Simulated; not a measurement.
In doubt: masses and optical values from hybrid runs of this build are listed as unsure (in some of the runs), which bears on the screening that GW takes from such a start.

The crystal is Ge3H (hydrogen-terminated (111) film, 6 layers).

The cell holds 8 atoms: 6 Ge and 2 H. Cell: a = 4.001 Å, b = 4.001 Å, c = 43.900 Å, α = 90.0°, β = 90.0°, γ = 120.0°. It derives from Ge. Vacuum lies along c.

```
Ge H
1.0
     4.00081    0.00000    0.00000
    -2.00041    3.46480    0.00000
     0.00000    0.00000   43.90000
Ge H
6 2
Cartesian
  0.0000 2.3099 18.3167
  0.0000 0.0000 19.0983
  0.0000 0.0000 21.5412
  2.0004 1.1549 22.3588
  2.0004 1.1549 24.8017
  0.0000 2.3099 25.5833
  0.0000 2.3099 16.7641
  0.0000 2.3099 27.1359
```

The structure was relaxed with PBEsol (ions only). The runs that relaxed it are not among those shown.

Gaps computed with an electronic-structure code without a self-energy: HSE06 1.19 eV.

**Question.** What gap should G0W0 on HSE06 give (6×6×1 mesh, 417 empty bands, screening to 45 eV, PAW set soft_1 files)?

About 1.62 eV: on its mesh the run moves the gap from 1.19 eV by +0.42 eV. Bands and cutoff are finite, so the gap is not at the basis limit. The miss can reach some tenths of an eV and take either sign; the mesh is an error of its own. In a film the band edges may be surface states, so its gap need not approach the bulk's. At these cutoffs the gaps of films stand short of the band limit, often by tenths of an eV, while the trend with thickness is less touched. In a film the band edges may be surface states, so its gap need not approach the bulk's. At these cutoffs the gaps of films stand short of the band limit, often by tenths of an eV, while the trend with thickness is less touched. The mesh in the plane is coarse for a sheet; gap and any exciton binding can still move on denser ones. The many-body steps are scalar-relativistic: spin-orbit coupling is not in them.

Measured cost of the runs behind these results (HSE06, Ge3H, 8 atoms, k-mesh 6×6×1, cutoff 420 eV), all on 1 × NVIDIA H100 80GB HBM3 (shared by up to 6 runs) with 3 threads of AMD EPYC 7R13 (Zen 3), shared host:

| run | empty bands | screening cutoff | frequencies | wall time |
| --- | --- | --- | --- | --- |
| SCF and bands | – | – | – | 53 s |
| G0W0 | 417 | 45 eV | contour deformation | 2.2 min |

[Paths, hosts, dates, memory and timing lines, banners, echoed tables and standing remarks are left out of the program output.]

[Logs are printed without paths, hosts, clocks, repeated set-up lines and the standing remarks that a program may print on its own settings, such as how far it seeks lower states.]

[Runs of the session that timed out or met a known fault of the program may be left out.]

[Cells called generated may have been cut or substituted from an entry of the Crystallography Open Database or the Materials Project.]

[Hosts, paths, dates, database ids (printed as entryN), source tags and the programs' standing remarks are cut or masked in the printed files.]
